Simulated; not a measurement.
# How many bands does the GW gap of ZrS2 (2H monolayer) need?

How do accuracy and time trade against each other in G0W0 on ZrS2 (2H monolayer)?

Calculated with an electronic-structure code; G0W0 on PBEsol, plane waves, PAW; PAW set soft_1.

## Step 1: The starting structure

The cell holds 3 atoms: 1 Zr and 2 S. Its edges and angles: a = 3.525 Å, b = 3.525 Å, c = 29.500 Å, α = 90.0°, β = 90.0°, γ = 120.0°. Vacuum lies along c.

The structure was relaxed with PBEsol. The runs that relaxed it are not among those shown. The Coulomb interaction is cut off across the vacuum.

## Step 2: 101 empty bands, screening to 27 eV

Now the one-shot GW correction: screening in the RPA, then the self-energy of the levels asked for. This step takes PAW set soft_1 files.

input.yaml reads:

```yaml
crystal:
  lattice:
    - [3.5252198876, 0.0, 0.0]
    - [-1.7626099438, 3.0529299766, 0.0]
    - [0.0, 0.0, 29.5]
  atoms:
    - { symbol: Zr, position: [0.3333333333, 0.6666666667, 0.5] }
    - { symbol: S, position: [0.6666666667, 0.3333333333, 0.5531178447] }
    - { symbol: S, position: [0.6666666667, 0.3333333333, 0.4468821553] }
  periodic: [true, true, false]
kpoints:
  mp_grid: { grid: [6, 6, 1] }
hamiltonian:
  xc: pbesol
  pseudopotentials: { kind: paw, paw: { folder: soft_1 }, xc_functional: pbe }
scf:
  occupations: { method: fixed }
gw:
  n_empty_bands: 101
  ecut_chi: 27.0
  qp_bands: [v2, c2]
  qp_kpoints: band_edges
  screening: { model: contour_deformation }
```

On the command line:

```console
> dft run input.yaml --threads 4 --pin off --max-ram 17510MiB --backend cpu --events-out ev --progress --plain --runs-dir out
```

Numbers of over 12 decimals in the logs are rounded to 6 here.

What it wrote:

```text
Engine: dft, aarch64-unknown-linux-gnu
Pseudopotentials: kind: paw
Pseudopotential: Zr, paw, valence charge 12, recommended cutoff 420 eV (normal), soft_1/Zr.paw
Pseudopotential: S, paw, valence charge 6, recommended cutoff 420 eV (normal), soft_1/S.paw
Functional definition: PBEsol
  exchange = pbesol_x
  correlation = pbesol_c
Crystal: 3 atoms, lattice volume = 317.486 Å³
Basis set: ecut = 420 eV, 6153 PW (Γ)
Bands: 16, of which v1, the nominal top of the filled ones, is band 12 counted from 1 (11 counted from 0)
Symmetry: 12 space group operations
Space group: P-6m2 (ITA 187), of the structure as read, at distance tolerance 6.8e-5 Å
k-points: 7 of 36 (time reversal used)
Non-local potential: Zr, projectors of the file, l = 0: 3, l = 1: 2, l = 2: 2, l = 3: 1
Non-local potential: S, projectors of the file, l = 0: 2, l = 1: 2, l = 2: 1
PAW form: soft (Blöchl's): semilocal exchange-correlation on the pseudo side does not see the compensation charge
PAW frozen core: Zr, regenerated for the run's functional, and the local potential with it (the file was generated under x = pbe(κ = 0.804, μ = 0.219515), c = pbe(β = 0.066725))
PAW frozen core: S, regenerated for the run's functional, and the local potential with it (the file was generated under x = pbe(κ = 0.804, μ = 0.219515), c = pbe(β = 0.066725))
PAW one-centre angular grid: Zr, 590 points (default); XC on 64 Gauss nodes
PAW one-centre angular grid: S, 110 points (default); XC on 64 Gauss nodes
Initial density: superposition of atomic densities (neutral atoms: chi_scale 0, normalization atom)
Initial wavefunctions: pseudopotential atomic-orbital guess
Functional: x = pbesol(κ = 0.804, μ = 0.123457), c = pbesol(β = 0.046)
SCF iter   1: F=—  HF=-5903.358536 eV  |F-HF|=—  |Δ(HF+E_count)|=         —  Δρ=2.21e-2  dr2=2.48e0  ethr=3.10e-3  ⟨swp⟩=7.9  Hψ=806  notcnv=0  defer=7
preconditioner: auto → none  [insulator: Δε(μ)=1.579 eV  Ē_g=8.430 eV  n_scr=16 (ndim 8)  ℏωp=8.3 eV  f_vac=0.753  ε∞_Penn≈2.0]
SCF iter   2: F=—  HF=-5902.769431 eV  |F-HF|=—  |Δ(HF+E_count)|=   5.89e-1  Δρ=1.30e-2  dr2=1.06e0  ethr=3.10e-3  ⟨swp⟩=4.9  Hψ=407  notcnv=0  defer=9
SCF iter   3: F=—  HF=-5902.684989 eV  |F-HF|=—  |Δ(HF+E_count)|=   8.44e-2  Δρ=7.54e-3  dr2=5.53e-1  ethr=3.10e-3  ⟨swp⟩=5.0  Hψ=295  notcnv=0  defer=13
SCF iter   4: F=—  HF=-5902.598157 eV  |F-HF|=—  |Δ(HF+E_count)|=   8.68e-2  Δρ=3.88e-3  dr2=9.87e-2  ethr=2.31e-3  ⟨swp⟩=1.9  Hψ=185  notcnv=0  defer=11
SCF iter   5: F=—  HF=-5902.588903 eV  |F-HF|=—  |Δ(HF+E_count)|=   9.25e-3  Δρ=9.51e-4  dr2=3.88e-3  ethr=4.11e-4  ⟨swp⟩=3.7  Hψ=213  notcnv=0  defer=13
SCF iter   6: F=—  HF=-5902.588392 eV  |F-HF|=—  |Δ(HF+E_count)|=   5.10e-4  Δρ=3.58e-4  dr2=6.97e-4  ethr=1.62e-5  ⟨swp⟩=3.7  Hψ=258  notcnv=0  defer=13
SCF iter   7: F=—  HF=-5902.588280 eV  |F-HF|=—  |Δ(HF+E_count)|=   1.13e-4  Δρ=1.27e-4  dr2=1.64e-4  ethr=2.91e-6  ⟨swp⟩=2.7  Hψ=200  notcnv=0  defer=14
SCF iter   8: F=—  HF=-5902.588252 eV  |F-HF|=—  |Δ(HF+E_count)|=   2.78e-5  Δρ=3.58e-5  dr2=6.62e-6  ethr=6.83e-7  ⟨swp⟩=3.3  Hψ=207  notcnv=0  defer=13
SCF iter   9: F=—  HF=-5902.588251 eV  |F-HF|=—  |Δ(HF+E_count)|=   1.15e-6  Δρ=1.12e-5  dr2=4.34e-7  ethr=2.76e-8  ⟨swp⟩=3.9  Hψ=253  notcnv=0  defer=13
SCF iter  10: F=-5902.588251 eV  HF=-5902.588251 eV  |F-HF|=3.15e-8  |Δ(HF+E_count)|=   1.36e-7  Δρ=4.60e-6  dr2=5.03e-8  ethr=4.17e-10  ⟨swp⟩=12.6  Hψ=830  notcnv=0
SCF 1 converged in 10 iterations: F = -5902.588251 eV  dr2 = 5.03e-8
  greatest PAW one-centre occupation: 0.996 electrons in one spin orbital (limit 2), on the Zr atom at site 0 (counted from 0), in its partial waves of l = 0
NSCF: frozen V_eff on 7 k-points
G₀W₀ screening: q 1/7
[... further progress lines ...]
SCF converged after 10 iterations
Free energy (F): -5902.588251 eV
Harris-Foulkes:  -5902.588251 eV  (|F-HF|=3.15e-8)
Internal energy: -5902.588251 eV  (E = F + TS)
E sigma→0 (E₀):  -5902.588251 eV
Fermi energy:    -6.896906 eV
--- Per-component energies (eV) ---
  E_band       = -487.484780
  E_kinetic    = 527.472218
  E_local      = -29782.346383  (includes V_loc(G=0)·N_el)
  E_nonlocal   = 144.335756
  E_hartree    = 14542.687600
  E_xc         = -330.061892
  E_vxc        = -347.928683  (∫ρ·V_xc dr)
  E_paw        = -4094.058207  (= ΣΔE_a)
  E_vpaw       = -114.395846  (= ΣTr[D̂ρ^β])
  E_aug_tail   = -0.000024  (compensation charges beyond the density's cutoff)
  E_ewald      = 13089.093061
  E_core_change = 0.289620  (= ΣΔE_core)
  E_smearing   = -0.000000  (= −TS)
  E_closure    = -0.000000  (closes the sum)
  Σ components = -5902.588251   (vs F -5902.588251, Δ=0.00e0)
--- Band table (eV; the first three rows and the last of 7) ---
  k-point 0: bands = [... 8 lower, -8.4084, -7.4148, -7.4148, -7.1997, -4.4538, -2.9823, -2.9823, -2.8582]
  k-point 1: bands = [... 8 lower, -8.3221, -8.1442, -7.8373, -6.9198, -5.0505, -2.9917, -2.9555, -2.9141]
  k-point 2: bands = [... 8 lower, -9.3453, -8.4692, -7.6412, -7.1455, -5.9148, -2.9256, -2.5736, -2.2460]
  k-point 6: bands = [... 8 lower, -9.4261, -9.2160, -8.3230, -7.4526, -5.2564, -3.7120, -1.6330, -1.5293]
--- G₀W₀: contour deformation, 7 samples at zero and on the imaginary axis and 2 off it, 36 q-points, 101 empty bands' worth ---
  eigenvalues of the whole cell's RPA ε∞ on this k-mesh (on a slab, of 1 + 4πα/V) = 1.1660, 2.7684, 2.7684; static W/v taken at q = 0 is 0.554538
  gw.qp_kpoints: band_edges: 7 of 7 stored k-points solved, in 1 pass; an edge of the gap read off the rows below is read off those points alone
  `?` marks the rows in doubt; gw_qp.tsv's column doubts and the gw_qp event give each row's grounds
    ik  band        ε_KS         Σx   Σc(E_QP)       V_xc       Z   E_QP_lin       E_QP  E_QP is
     0    11     -7.4148   -18.2334     2.1811   -16.1072  0.7211    -7.3599    -7.3598  root
     0    12     -7.1997   -16.9621     2.5738   -14.1049  0.7130    -7.4871    -7.4830  root
     0    13     -4.4538    -9.6992    -4.3646   -15.2414  0.7031    -3.1644    -3.2762  root ?
     0    14     -2.9823   -11.4849    -3.7547   -16.6019  0.7386    -1.4357    -1.6201  root ?
     1    11     -7.8373   -18.1802     2.3627   -15.8398  0.7088    -7.8149    -7.8149  root
     1    12     -6.9198   -17.5071     2.4737   -14.8298  0.7201    -7.1253    -7.1235  root
     1    13     -5.0505   -10.0283    -4.1179   -15.3176  0.7173    -3.7423    -3.8791  root ?
     1    14     -2.9917   -11.0185    -4.3325   -16.6805  0.7405    -1.4462    -1.6622  root ?
     2    11     -7.6412   -18.0727     2.3669   -15.6406  0.7117    -7.7067    -7.7065  root
     2    12     -7.1455   -17.7261     2.5716   -14.9706  0.7113    -7.3311    -7.3295  root
     2    13     -5.9148    -9.4191    -3.7074   -14.2602  0.7374    -4.7031    -4.7812  root
     2    14     -2.9256   -11.0697    -4.8675   -17.3399  0.7203    -1.2894    -1.5229  root ?
     3    11     -7.4201   -18.1520     2.4358   -15.6189  0.7185    -7.5179    -7.5174  root
     3    12     -7.2443   -17.9396     2.6262   -15.1542  0.7075    -7.4047    -7.4035  root
     3    13     -5.8749    -9.4960    -3.3511   -13.8798  0.7374    -4.7795    -4.8422  root ?
     3    14     -2.6535   -11.4719    -5.3672   -18.2831  0.7139    -0.9070    -1.2095  root ?
     4    11     -7.9819   -17.8303     2.4559   -15.2770  0.7038    -8.0804    -8.0792  root
     4    12     -6.8969   -17.9107     2.5162   -15.2277  0.7188    -7.0649    -7.0637  root
     4    13     -5.7354    -9.8428    -3.8772   -14.9266  0.7331    -4.4358    -4.5287  root
     4    14     -3.1075   -10.0975    -4.4239   -15.8257  0.7356    -1.6317    -1.8032  root ?
     5    11     -8.2110   -17.4259     2.5961   -14.6538  0.7103    -8.3877    -8.3871  root
     5    12     -7.2125   -18.0643     2.6221   -15.2921  0.7090    -7.3636    -7.3626  root
     5    13     -5.7568    -9.8515    -3.7476   -14.7729  0.7352    -4.4971    -4.5830  root
     5    14     -2.9177   -10.5892    -5.2185   -17.1928  0.7291    -1.2817    -1.5325  root ?
     6    11     -8.3230   -17.7580     2.9680   -14.5646  0.6762    -8.5502    -8.5483  root
     6    12     -7.4526   -18.2655     2.7093   -15.4354  0.7000    -7.5740    -7.5733  root
     6    13     -5.2564   -10.0752    -4.1715   -15.4336  0.7233    -3.9199    -4.0695  root ?
     6    14     -3.7120    -9.9085    -5.0806   -16.3912  0.7827    -2.0758    -2.3100  root ?
```

Run time: 21 s. Hardware: 4 threads of Arm Neoverse V1, shared host; peak memory 0.96 GiB; 81 s of CPU time.

This step gave:

```yaml
bands_summed: 113
plane_waves_in_the_screening_matrix: 115
q_points_in_the_mesh: 36
g0w0_gap_on_the_mesh: 2.222 eV
k_of_the_valence_top: 0.1667, 0.1667, 0
k_of_the_conduction_bottom: 0, -0.5, 0
starting_gap_on_the_mesh: 0.9821 eV
z_at_the_valence_top: 0.7188
z_at_the_conduction_bottom: 0.7374
least_direct_g0w0_gap_on_the_computed_points: 2.535 eV
```

The gap on the mesh goes from 0.98 eV to 2.22 eV, a correction of +1.24 eV, though a band edge has moved to another state. The program marks an edge row as in doubt.

## Step 3: 286 empty bands, screening to 54 eV

Bands and screening cutoff are moved together, since each hides the error of the other.

Changes to input.yaml since step 2:

```diff
@@ -18,4 +18,4 @@
 gw:
-  n_empty_bands: 101
-  ecut_chi: 27.0
+  n_empty_bands: 286
+  ecut_chi: 54.0
   qp_bands: [v2, c2]
```

What it wrote:

```text
[...]
Crystal: 3 atoms, lattice volume = 317.486 Å³
Basis set: ecut = 420 eV, 6153 PW (Γ)
Bands: 16, of which v1, the nominal top of the filled ones, is band 12 counted from 1 (11 counted from 0)
Symmetry: 12 space group operations
[...]
k-points: 7 of 36 (time reversal used)
[...]
SCF iter   1: F=—  HF=-5903.358536 eV  |F-HF|=—  |Δ(HF+E_count)|=         —  Δρ=2.21e-2  dr2=2.48e0  ethr=3.10e-3  ⟨swp⟩=7.9  Hψ=806  notcnv=0  defer=7
[...]
SCF iter  10: F=-5902.588251 eV  HF=-5902.588251 eV  |F-HF|=3.15e-8  |Δ(HF+E_count)|=   1.36e-7  Δρ=4.60e-6  dr2=5.03e-8  ethr=4.17e-10  ⟨swp⟩=12.6  Hψ=830  notcnv=0
SCF 1 converged in 10 iterations: F = -5902.588251 eV  dr2 = 5.03e-8
[...]
NSCF: frozen V_eff on 7 k-points
G₀W₀ screening: q 1/7
[... further progress lines ...]
SCF converged after 10 iterations
Free energy (F): -5902.588251 eV
[...]
Internal energy: -5902.588251 eV  (E = F + TS)
E sigma→0 (E₀):  -5902.588251 eV
Fermi energy:    -6.896906 eV
[...]
--- Band table (eV; the first three rows and the last of 7) ---
  k-point 0: bands = [... 8 lower, -8.4084, -7.4148, -7.4148, -7.1997, -4.4538, -2.9823, -2.9823, -2.8582]
  k-point 1: bands = [... 8 lower, -8.3221, -8.1442, -7.8373, -6.9198, -5.0505, -2.9917, -2.9555, -2.9141]
  k-point 2: bands = [... 8 lower, -9.3453, -8.4692, -7.6412, -7.1455, -5.9148, -2.9256, -2.5736, -2.2460]
  k-point 6: bands = [... 8 lower, -9.4261, -9.2160, -8.3230, -7.4526, -5.2564, -3.7120, -1.6330, -1.5293]
[...]
0    11     -7.4148   -18.2334     1.8822   -16.1072  0.7102    -7.6613    -7.6587  root
     0    12     -7.1997   -16.9621     2.3561   -14.1049  0.7031    -7.7150    -7.7007  root
     0    13     -4.4538    -9.6992    -4.6714   -15.2414  0.6948    -3.5126    -3.5829  root
     0    14     -2.9823   -11.4849    -4.0634   -16.6019  0.7303    -1.8463    -1.9287  root
     1    11     -7.8373   -18.1802     2.0745   -15.8398  0.6985    -8.1070    -8.1031  root
     1    12     -6.9198   -17.5071     2.2266   -14.8298  0.7094    -7.3805    -7.3706  root
     1    13     -5.0505   -10.0283    -4.3987   -15.3176  0.7082    -4.0905    -4.1599  root
     1    14     -2.9917   -11.0185    -4.6312   -16.6805  0.7360    -1.8561    -1.9608  root ?
     2    11     -7.6412   -18.0727     2.0920   -15.6406  0.7008    -7.9873    -7.9813  root
[...]
2    14     -2.9256   -11.0697    -5.1758   -17.3399  0.7176    -1.7205    -1.8311  root ?
[...]
3    14     -2.6535   -11.4719    -5.6776   -18.2831  0.7119    -1.3685    -1.5199  root ?
[...]
5    14     -2.9177   -10.5892    -5.5398   -17.1928  0.7275    -1.7270    -1.8539  root ?
     6    11     -8.3230   -17.7580     2.7515   -14.5646  0.6689    -8.7783    -8.7649  root
     6    12     -7.4526   -18.2655     2.4569   -15.4354  0.6892    -7.8336    -7.8258  root
     6    13     -5.2564   -10.0752    -4.4427   -15.4336  0.7143    -4.2728    -4.3407  root
     6    14     -3.7120    -9.9085    -5.4000   -16.3912  0.7712    -2.5484    -2.6293  root
```

It took 1.7 min on 4 threads; peak memory 2.4 GiB.

Numbers from this step:

* bands summed: 298
* plane waves in the screening matrix: 275
* q-points in the mesh: 36
* G0W0 gap on the mesh: 2.208 eV
* k of the valence top: 0.1667, 0.1667, 0
* k of the conduction bottom: 0, -0.5, 0
* starting gap on the mesh: 0.9821 eV
* Z at the valence top: 0.7078
* Z at the conduction bottom: 0.7290
* least direct G0W0 gap on the computed points: 2.489 eV

Against the run with 6×6×1 mesh, 101 empty bands, screening to 27 eV, PAW set soft_1 files, the gap moves by −0.014 eV.

## Step 4: 615 empty bands, screening to 90 eV

Changes to input.yaml since step 3:

```diff
@@ -17,5 +17,6 @@
   occupations: { method: fixed }
+  convergence: { dr2_threshold: 1.0e-10 }
 gw:
-  n_empty_bands: 286
-  ecut_chi: 54.0
+  n_empty_bands: 615
+  ecut_chi: 90.0
   qp_bands: [v2, c2]
```

What it wrote:

```text
[...]
Crystal: 3 atoms, lattice volume = 317.486 Å³
Basis set: ecut = 420 eV, 6153 PW (Γ)
Bands: 16, of which v1, the nominal top of the filled ones, is band 12 counted from 1 (11 counted from 0)
Symmetry: 12 space group operations
[...]
k-points: 7 of 36 (time reversal used)
[...]
3    14     -2.6535   -11.4719    -5.8658   -18.2830  0.7150    -1.5974    -1.7082  root ?
[...]
6    11     -8.3230   -17.7580     2.5832   -14.5646  0.6639    -8.9606    -8.9331  root
     6    12     -7.4526   -18.2654     2.2426   -15.4354  0.6835    -8.0625    -8.0400  root
     6    13     -5.2565   -10.0752    -4.6029   -15.4336  0.7101    -4.4608    -4.5011  root
     6    14     -3.7121    -9.9085    -5.5825   -16.3912  0.7776    -2.7551    -2.8120  root
[key lines of the parts left out:]
SCF converged after 13 iterations
Free energy (F): -5902.588251 eV
Fermi energy:    -6.896904 eV
```

Run time: 8.5 min. Hardware: 4 threads; peak memory 6.8 GiB.

Numbers from this step:

| Quantity | Value |
| --- | --- |
| bands summed | 627 |
| plane waves in the screening matrix | 627 |
| G0W0 gap on the mesh | 2.285 eV |
| k of the valence top | 0.1667, 0.1667, 0 |
| k of the conduction bottom | 0, -0.5, 0 |
| starting gap on the mesh | 0.9820 eV |
| least direct G0W0 gap on the computed points | 2.559 eV |

Against the run with 6×6×1 mesh, 286 empty bands, screening to 54 eV, PAW set soft_1 files, the gap moves by +0.08 eV.

[end of part 1 of 2]

[Paths, hosts, dates, memory and timing lines, banners, echoed tables and standing remarks are left out of the program output.]

[Logs are printed without paths, hosts, clocks, repeated set-up lines and the standing remarks that a program may print on its own settings, such as how far it seeks lower states.]

[Runs of the session that timed out or met a known fault of the program may be left out.]

[Cells called generated may have been cut or substituted from an entry of the Crystallography Open Database or the Materials Project.]

[Hosts, paths, dates, database ids (printed as entryN), source tags and the programs' standing remarks are cut or masked in the printed files.]
